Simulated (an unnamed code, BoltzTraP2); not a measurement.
## BiN (invented, h-BN type): band edges, effective masses and transport

How do electrons and holes move in BiN (invented, h-BN type)? Find the band edges, their curvature and the transport coefficients against doping.

Main program and level: unnamed code; DFT PBE+D4, scalar-relativistic, plane waves, PAW.

**1. The structure**

Symmetry: P6_3/mmc, No. 194, hexagonal system. Conventional cell: a = 3.653 Å, b = 3.653 Å, c = 6.660 Å, α = 90.00°, β = 90.00°, γ = 120.00°. Nearest to Bi lie 3 N at 2.11 Å. Nearest to N lie 3 Bi at 2.11 Å. Farther neighbours and most contacts between anions are not listed.

**2. A first look on a coarse mesh**

A coarse mesh with broad smearing shows cheaply whether there is a gap and how far the cell is from rest. The later settings follow from it.

input.yaml reads:

```yaml
crystal:
  lattice:
    - [3.652898, 0.0, 0.0]
    - [-1.826449, 3.163503, 0.0]
    - [0.0, 0.0, 6.66]
  atoms:
    - { symbol: Bi, position: [0.333333, 0.666667, 0.25] }
    - { symbol: Bi, position: [0.666667, 0.333333, 0.75] }
    - { symbol: "N", position: [0.666667, 0.333333, 0.25] }
    - { symbol: "N", position: [0.333333, 0.666667, 0.75] }
kpoints:
  mp_grid: { grid: [6, 6, 4] }
hamiltonian:
  xc: pbe
  dispersion: d4
scf:
  occupations: { method: gaussian, width: 0.1 }
output:
  forces: true
  stress: true
  eigenvalues: true
```

Launch:

```console
dft run input.yaml --threads 2 --pin off --max-ram 5120MiB --backend cpu --events-out ev --progress --plain --runs-dir out
```

Numbers of over 12 decimals in the logs are rounded to 6 here.

Log:

```text
Warning: the atoms were moved onto the symmetric positions of the space group found under crystal.symmetry.tolerance 1.0e-5 (fractional; no operation is sought that the atoms, as they stand in a round, miss by more than twice it, and no atom is moved by as much as it), and the run uses the moved positions. Before a round's move an operation carried an atom to 3.65e-6 Å from where it should land, the largest such dist [...]
Engine: dft, aarch64-unknown-linux-gnu
Pseudopotentials: kind: paw
Pseudopotential: Bi, paw, valence charge 15, recommended cutoff 420 eV (normal), Bi.paw
Pseudopotential: N, paw, valence charge 5, recommended cutoff 420 eV (normal), N.paw
Functional definition: PBE
  parameter kappa = 0.804
  parameter beta = 0.066725
  exchange = pbe_x(kappa = kappa, mu = beta*pi^2/3)
  correlation = pbe_c(beta = beta)
Crystal: 4 atoms, lattice volume = 76.963 Å³
Basis set: ecut = 420 eV, 1499 PW (Γ), exchange–correlation on 50×50×90 points (8 copies of the dense FFT grid, shifted against one another)
Bands: 24, of which v1, the nominal top of the filled ones, is band 20 counted from 1 (19 counted from 0)
Symmetry: 24 space group operations
Space group: P63/mmc (ITA 194), of the structure as read, at distance tolerance 4.3e-5 Å
k-points: 21 of 144
Non-local potential: Bi, projectors of the file, l = 0: 2, l = 1: 2, l = 2: 2, l = 3: 2
Non-local potential: N, projectors of the file, l = 0: 2, l = 1: 2, l = 2: 1
PAW form: soft (Blöchl's): semilocal exchange-correlation on the pseudo side does not see the compensation charge
PAW one-centre angular grid: Bi, 590 points (default); XC on 64 Gauss nodes
PAW one-centre angular grid: N, 110 points (default); XC on 64 Gauss nodes
Initial density: superposition of atomic densities (neutral atoms: chi_scale 0, normalization atom), corrected by the library's trained network
Initial wavefunctions: pseudopotential atomic-orbital guess
Functional: x = pbe(κ = 0.804, μ = 0.219515), c = pbe(β = 0.066725)
SCF iter   1: F=—  HF=-25556.662099 eV  |F-HF|=—  |Δ(HF+E_count)|=         —  Δρ=8.81e-3  dr2=6.07e-2  ethr=1.77e-3  ⟨swp⟩=5.8  Hψ=2240  notcnv=0
preconditioner: auto → LDOS  [insulator: Δε(μ)=0.154 eV  Ē_g=17.567 eV  σ=0.100 eV  W_gap=0.67  n_scr=22 (ndim 8)  ℏωp=26.8 eV  f_vac=0.014  D(μ)=1.21/eV (n_scr^D=2)  ε∞_Penn≈3.3  β→1.0]
SCF iter   2: F=—  HF=-25556.642948 eV  |F-HF|=—  |Δ(HF+E_count)|=   1.92e-2  Δρ=2.84e-3  dr2=5.40e-3  ethr=1.52e-4  ⟨swp⟩=2.7  Hψ=1114  notcnv=0  defer=2
SCF iter   3: F=—  HF=-25556.641703 eV  |F-HF|=—  |Δ(HF+E_count)|=   1.25e-3  Δρ=9.64e-4  dr2=7.51e-4  ethr=1.35e-5  ⟨swp⟩=2.0  Hψ=923  notcnv=0  defer=2
SCF iter   4: F=—  HF=-25556.641511 eV  |F-HF|=—  |Δ(HF+E_count)|=   1.92e-4  Δρ=2.22e-4  dr2=4.15e-5  ethr=1.88e-6  ⟨swp⟩=2.9  Hψ=922  notcnv=0  defer=2
SCF iter   5: F=—  HF=-25556.641574 eV  |F-HF|=—  |Δ(HF+E_count)|=   6.33e-5  Δρ=8.32e-5  dr2=4.32e-6  ethr=1.04e-7  ⟨swp⟩=2.9  Hψ=918  notcnv=0  defer=2
SCF iter   6: F=-25556.641575 eV  HF=-25556.641575 eV  |F-HF|=1.23e-7  |Δ(HF+E_count)|=   8.96e-7  Δρ=1.23e-5  dr2=5.93e-8  ethr=2.50e-10  ⟨swp⟩=4.9  Hψ=2727  notcnv=0
SCF 1 converged in 6 iterations: F = -25556.641575 eV  dr2 = 5.93e-8
  greatest PAW one-centre occupation: 0.990 electrons in one spin orbital (limit 2), on the Bi atom at site 1 (counted from 0), in its partial waves of l = 2
SCF converged after 6 iterations
Free energy (F): -25556.641575 eV
Harris-Foulkes:  -25556.641575 eV  (|F-HF|=1.23e-7)
Internal energy: -25556.636263 eV  (E = F + TS)
E sigma→0 (E₀):  -25556.638919 eV
Entropy (-TS):   -0.005312 eV (-1.328 meV/atom)
Fermi energy:    11.479831 eV
--- Per-component energies (eV) ---
  E_band       = -154.796583
  E_kinetic    = 871.772176
  E_local      = -3442.920122  (includes V_loc(G=0)·N_el)
  E_nonlocal   = 1222.991724
  E_hartree    = 1125.101272
  E_xc         = -425.701571
  E_vxc        = -444.982218  (∫ρ·V_xc dr)
  E_paw        = -21581.939529  (= ΣΔE_a)
  E_vpaw       = -611.861159  (= ΣTr[D̂ρ^β])
  E_aug_tail   = -0.000721  (compensation charges beyond the density's cutoff)
  E_ewald      = -3324.379862
  E_disp       = -1.559629  (pairwise vdW)
  E_smearing   = -0.005312  (= −TS)
  E_closure    = -0.000000  (closes the sum)
  Σ components = -25556.641575   (vs F -25556.641575, Δ=0.00e0)
--- Forces (eV/Å), atoms counted from 1 ---
  atom   1  Bi    -0.00000000     0.00000000     0.00000000
  atom   2  Bi    -0.00000000    -0.00000000     0.00000000
  atom   3  N     -0.00000000    -0.00000000     0.00000000
  atom   4  N      0.00000000     0.00000000     0.00000000
  max |Σ_I F_I| component: 2.96e-16 eV/Å
--- Stress (GPa, compression-positive) ---
       39.566921       0.000000       0.000000
        0.000000      39.566921       0.000000
        0.000000       0.000000      -3.721123
  P = ⅓ Tr σ = 25.1376 GPa (251.376 kbar)
--- Band table (eV; the first three rows and the last of 21) ---
  k-point 0: bands = [... 16 lower, 7.6698, 7.9594, 7.9594, 8.2887, 13.9814, 14.9960, 15.5434, 15.5434]
  k-point 1: bands = [... 16 lower, 7.7122, 7.9151, 7.9171, 7.9171, 13.7719, 13.8519, 15.5905, 15.5905]
  k-point 2: bands = [... 16 lower, 7.8146, 7.8146, 7.8146, 7.8146, 13.4679, 13.4679, 15.7459, 15.7459]
  k-point 20: bands = [... 16 lower, 8.6500, 8.6500, 10.9174, 10.9174, 12.3350, 12.3350, 14.9452, 14.9452]
```

It took 1.9 s on 2 threads of Arm Neoverse V1, shared host; peak memory 0.34 GiB; 3 s of CPU time.

Reading the cycles: dr2 is the Hartree energy of the density residual (eV), the measure of convergence; HF is the Harris–Foulkes estimate of the energy, which meets the free energy F at convergence.

This step gave:

| Item | Value |
| --- | --- |
| free energy | -25556.6416 eV |
| energy at zero smearing | -25556.6389 eV |
| smearing term TS | 0.005312 eV |
| pressure | 25.14 GPa |
| energy per atom | -6389.1597 eV |
| volume per atom | 19.24 Å³ |
| gap on the ground-state mesh | 0 eV |

The cell starts compressed (25.1 GPa), and the mesh shows no gap.

**3. Rough relaxation**

The start is far from rest, so a rough relaxation on the coarse mesh comes first.

Changes to input.yaml since step 2:

```diff
@@ -21 +21,6 @@
   eigenvalues: true
+relax:
+  adjacent_minimum: "off"
+  f_tol: 0.05
+  max_steps: 80
+  cell: { stress_tol: 0.5 }
```

Log:

```text
[...]
Crystal: 4 atoms, lattice volume = 76.963 Å³
Basis set: ecut = 420 eV, 1499 PW (Γ), exchange–correlation on 50×50×90 points (8 copies of the dense FFT grid, shifted against one another)
Bands: 24, of which v1, the nominal top of the filled ones, is band 20 counted from 1 (19 counted from 0)
Symmetry: 24 space group operations
[...]
k-points: 21 of 144
[...]
SCF iter   1: F=—  HF=-25556.662100 eV  |F-HF|=—  |Δ(HF+E_count)|=         —  Δρ=8.81e-3  dr2=6.07e-2  ethr=1.77e-3  ⟨swp⟩=5.8  Hψ=2234  notcnv=0
[...]
SCF iter   6: F=-25556.641575 eV  HF=-25556.641575 eV  |F-HF|=1.23e-7  |Δ(HF+E_count)|=   8.99e-7  Δρ=1.23e-5  dr2=5.89e-8  ethr=2.50e-10  ⟨swp⟩=4.9  Hψ=2708  notcnv=0
SCF 1 converged in 6 iterations: F = -25556.641575 eV  dr2 = 5.89e-8
[...]
relax step   1: F+E_penalty+E_count = -25556.64157534 eV  Δ(F+E_penalty+E_count) = +0.000e0 eV  max|allowed force component| = 1.776e-15 eV/Å  Δτ_max = 0.0000 Å  P = +25.138 GPa  Ω = 76.963 Å³  (6 SCF iters, dr2 threshold 1.00e-7 eV, accepted)
Crystal: 4 atoms, lattice volume = 83.950 Å³
Basis set: ecut = 420 eV, 1631 PW (Γ), exchange–correlation on 50×50×90 points (8 copies of the dense FFT grid, shifted against one another)
[...]
iter 1 solved again at ethr=1.01e-3 eV; its pass at ethr=3.10e-3 eV (dr2=4.04e-1 eV) is discarded
[...]
SCF iter   6: F=-25557.921265 eV  HF=-25557.921265 eV  |F-HF|=2.88e-8  |Δ(HF+E_count)|=   5.96e-8  Δρ=7.91e-6  dr2=3.38e-8  ethr=1.00e-9  ⟨swp⟩=6.0  Hψ=2378  notcnv=0
SCF 2 converged in 6 iterations: F = -25557.921265 eV  dr2 = 3.38e-8
relax step   2: F+E_penalty+E_count = -25557.92126477 eV  Δ(F+E_penalty+E_count) = -1.280e0 eV  max|allowed force component| = 1.795e-15 eV/Å  Δτ_max = 0.0000 Å  P = +7.998 GPa  Ω = 83.950 Å³  energy of the carried Pulay correction = -1.134e-2 eV  (6 SCF iters, dr2 threshold 4.00e-7 eV, accepted)
Crystal: 4 atoms, lattice volume = 84.181 Å³
Basis set: ecut = 420 eV, 1689 PW (Γ), exchange–correlation on 50×50×90 points (8 copies of the dense FFT grid, shifted against one another)
[...]
SCF iter   5: F=-25558.417934 eV  HF=-25558.417934 eV  |F-HF|=2.79e-8  |Δ(HF+E_count)|=   4.46e-6  Δρ=1.21e-5  dr2=1.37e-7  ethr=1.00e-9  ⟨swp⟩=7.1  Hψ=2704  notcnv=0
SCF 3 converged in 5 iterations: F = -25558.417934 eV  dr2 = 1.37e-7
relax step   3: F+E_penalty+E_count = -25558.41793378 eV  Δ(F+E_penalty+E_count) = -4.967e-1 eV  max|allowed force component| = 2.961e-16 eV/Å  Δτ_max = 0.0000 Å  P = +2.036 GPa  Ω = 84.181 Å³  energy of the carried Pulay correction = -1.193e-2 eV  (5 SCF iters, dr2 threshold 4.00e-7 eV, accepted)
[... from here on, the SCF cycles and remarks between the steps are left out ...]
relax step   4: F+E_penalty+E_count = -25558.75243271 eV  Δ(F+E_penalty+E_count) = -3.345e-1 eV  max|allowed force component| = 2.683e-15 eV/Å  Δτ_max = 0.0000 Å  P = +0.062 GPa  Ω = 82.338 Å³  energy of the carried Pulay correction = -9.296e-3 eV  (5 SCF iters, dr2 threshold 4.00e-7 eV, accepted)
relax step   5: F+E_penalty+E_count = -25559.05199497 eV  Δ(F+E_penalty+E_count) = -2.996e-1 eV  max|allowed force component| = 5.921e-16 eV/Å  Δτ_max = 0.0000 Å  P = -0.155 GPa  Ω = 79.836 Å³  energy of the carried Pulay correction = -5.516e-3 eV  (6 SCF iters, dr2 threshold 4.00e-7 eV, accepted)
relax step   6: F+E_penalty+E_count = -25559.25148118 eV  Δ(F+E_penalty+E_count) = -1.995e-1 eV  max|allowed force component| = 3.257e-15 eV/Å  Δτ_max = 0.0000 Å  P = +1.099 GPa  Ω = 77.113 Å³  energy of the carried Pulay correction = -1.236e-3 eV  (6 SCF iters, dr2 threshold 4.00e-7 eV, accepted)
relax step   7: F+E_penalty+E_count = -25559.27036900 eV  Δ(F+E_penalty+E_count) = -1.889e-2 eV  max|allowed force component| = 1.184e-15 eV/Å  Δτ_max = 0.0000 Å  P = -0.641 GPa  Ω = 77.961 Å³  energy of the carried Pulay correction = -2.713e-3 eV  (6 SCF iters, dr2 threshold 4.00e-7 eV, accepted)
relax step   8: F+E_penalty+E_count = -25559.27236035 eV  Δ(F+E_penalty+E_count) = -1.991e-3 eV  max|allowed force component| = 9.252e-16 eV/Å  Δτ_max = 0.0000 Å  P = +0.028 GPa  Ω = 77.462 Å³  energy of the carried Pulay correction = -1.894e-3 eV  (5 SCF iters, dr2 threshold 4.00e-7 eV, accepted)
relax step   9: F+E_penalty+E_count = -25559.34452316 eV  Δ(F+E_penalty+E_count) = -7.216e-2 eV  max|allowed force component| = 8.882e-16 eV/Å  Δτ_max = 0.0000 Å  P = +0.982 GPa  Ω = 77.462 Å³  stress off target by 1.51e0 GPa  SCF on the basis re-selected at this cell (its energy is not comparable with the rows above)  (7 SCF iters)
relax step  10: F+E_penalty+E_count = -25559.34789344 eV  Δ(F+E_penalty+E_count) = -3.370e-3 eV  max|allowed force component| = 2.961e-16 eV/Å  Δτ_max = 0.0000 Å  P = +0.090 GPa  Ω = 78.082 Å³  energy of the carried Pulay correction = -1.024e-3 eV  (6 SCF iters, dr2 threshold 4.00e-7 eV, accepted)
[...]
SCF iter   4: F=-25559.349000 eV  HF=-25559.349000 eV  |F-HF|=5.88e-9  |Δ(HF+E_count)|=   2.19e-6  Δρ=1.29e-6  dr2=2.56e-9  ethr=1.00e-11  ⟨swp⟩=3.7  Hψ=2301  notcnv=0
SCF 11 converged in 4 iterations: F = -25559.349000 eV  dr2 = 2.56e-9
relax step  11: F+E_penalty+E_count = -25559.34900004 eV  Δ(F+E_penalty+E_count) = -1.107e-3 eV  max|allowed force component| = 6.846e-16 eV/Å  Δτ_max = 0.0000 Å  P = +0.088 GPa  Ω = 78.082 Å³  stress off target by 1.61e-1 GPa  SCF on the basis re-selected at this cell (its energy is not comparable with the rows above)  (4 SCF iters)
[...]
SCF converged after 4 iterations
Free energy (F): -25559.349000 eV
[...]
Internal energy: -25559.345982 eV  (E = F + TS)
E sigma→0 (E₀):  -25559.347491 eV
Entropy (-TS):   -0.003019 eV (-0.755 meV/atom)
Fermi energy:    11.367489 eV
[...]
--- Stress (GPa, compression-positive) ---
        0.161257       0.000000      -0.000000
        0.000000       0.161257      -0.000000
       -0.000000      -0.000000      -0.057249
  P = ⅓ Tr σ = 0.0884 GPa (0.884 kbar)
--- Band table (eV; the first three rows and the last of 21) ---
  k-point 0: bands = [... 16 lower, 7.0708, 8.6654, 8.6654, 8.8535, 13.0340, 13.0340, 14.7443, 14.7443]
  k-point 1: bands = [... 16 lower, 7.3039, 8.4496, 8.4496, 9.6644, 13.0490, 13.0490, 14.2396, 14.2396]
  k-point 2: bands = [... 16 lower, 7.8807, 7.8807, 9.1229, 9.1229, 13.1372, 13.1372, 13.4325, 13.4325]
  k-point 20: bands = [... 16 lower, 9.2647, 9.2647, 11.3481, 11.3481, 11.3869, 11.3869, 14.3942, 14.3942]
--- Relaxed structure (9 steps of the walk, 9 accepted, 2 SCFs on fresh bases) ---
  F+E_penalty+E_count = -25559.34900004 eV   max|allowed force component| = 6.846e-16 eV/Å   (the final SCF, on the basis selected at the relaxed cell)
  cell:  # Å, volume = 78.0818 Å³
    - [4.158714, 0, 0.0]
    - [-2.079357, 3.601552, 0.0]
    - [0.0, 0.0, 5.213158]
  atoms:
    - { symbol: Bi, position: [0.333333, 0.666667, 0.25] }
    - { symbol: Bi, position: [0.666667, 0.333333, 0.750000] }
    - { symbol: N, position: [0.666667, 0.333333, 0.25] }
    - { symbol: N, position: [0.333333, 0.666667, 0.750000] }
```

It took 15 s on 2 threads; peak memory 0.36 GiB.

The steps of the relaxation:

```
step  energy less that of the first step (eV)  largest force component (eV/Å)  pressure (GPa)  volume (Å³)
   1                                   0.0000                          0.0000           25.14        76.96
   2                                  -1.2797                          0.0000            8.00        83.95
   3                                  -1.7764                          0.0000            2.04        84.18
   4                                  -2.1109                          0.0000            0.06        82.34
   5                                  -2.4104                          0.0000           -0.16        79.84
   6                                  -2.6099                          0.0000            1.10        77.11
   7                                  -2.6288                          0.0000           -0.64        77.96
   8                                  -2.6308                          0.0000            0.03        77.46
  9*                                  -2.7029                          0.0000            0.98        77.46
  10                                  -2.7063                          0.0000            0.09        78.08
 11*                                  -2.7074                          0.0000            0.09        78.08
```

Relaxation steps marked * repeat the geometry before them on a plane-wave basis chosen anew for their cell, so energy and pressure can jump there.

Forces are held to the 24 operations that the run works with; a distortion that breaks them can't arise in this run.

```
     cell as run  before  after   change
           a (Å)   3.653  4.159  +13.8 %
           b (Å)   3.653  4.159  +13.8 %
           c (Å)   6.660  5.213  -21.7 %
volume (Å³/atom)   19.24  19.52   +1.5 %
```

Final coordinates:

```cif
data_structure
_symmetry_space_group_name_H-M 'P 1'
_symmetry_Int_Tables_number 1
_cell_length_a 4.1587
_cell_length_b 4.1587
_cell_length_c 5.2132
_cell_angle_alpha 90.000
_cell_angle_beta 90.000
_cell_angle_gamma 120.000
_cell_volume 78.08
loop_
_atom_site_label
_atom_site_type_symbol
_atom_site_fract_x
_atom_site_fract_y
_atom_site_fract_z
_atom_site_occupancy
Bi1 Bi 0.33333 0.66667 0.25000 1
Bi2 Bi 0.66667 0.33333 0.75000 1
N3 N 0.66667 0.33333 0.25000 1
N4 N 0.33333 0.66667 0.75000 1
```

Numbers from this step:

```
free energy                         : -25559.3490 eV
energy at zero smearing             : -25559.3475 eV
smearing term TS                    : 0.003019 eV
pressure                            : 0.08842 GPa
energy per atom                     : -6389.8369 eV
volume per atom                     : 19.52 Å³
VBM k                               : 0.3333, 0.3333, -0.5
CBM k                               : 0.3333, 0.3333, -0.5
gap on the ground-state mesh        : 0.03883 eV
direct gap on the ground-state mesh : 0.03883 eV
```

The relaxation ends with a pressure of 0.09 GPa.

(Continued in part 2 of 4.)

[Launcher and loader lines and one remark on files are left out of these logs.]

[Logs are printed without paths, hosts, clocks, repeated set-up lines and the standing remarks that a program may print on its own settings, such as how far it seeks lower states.]

[Hosts, paths, dates, database ids (printed as entryN), source tags and the programs' standing remarks are cut or masked in the printed files.]
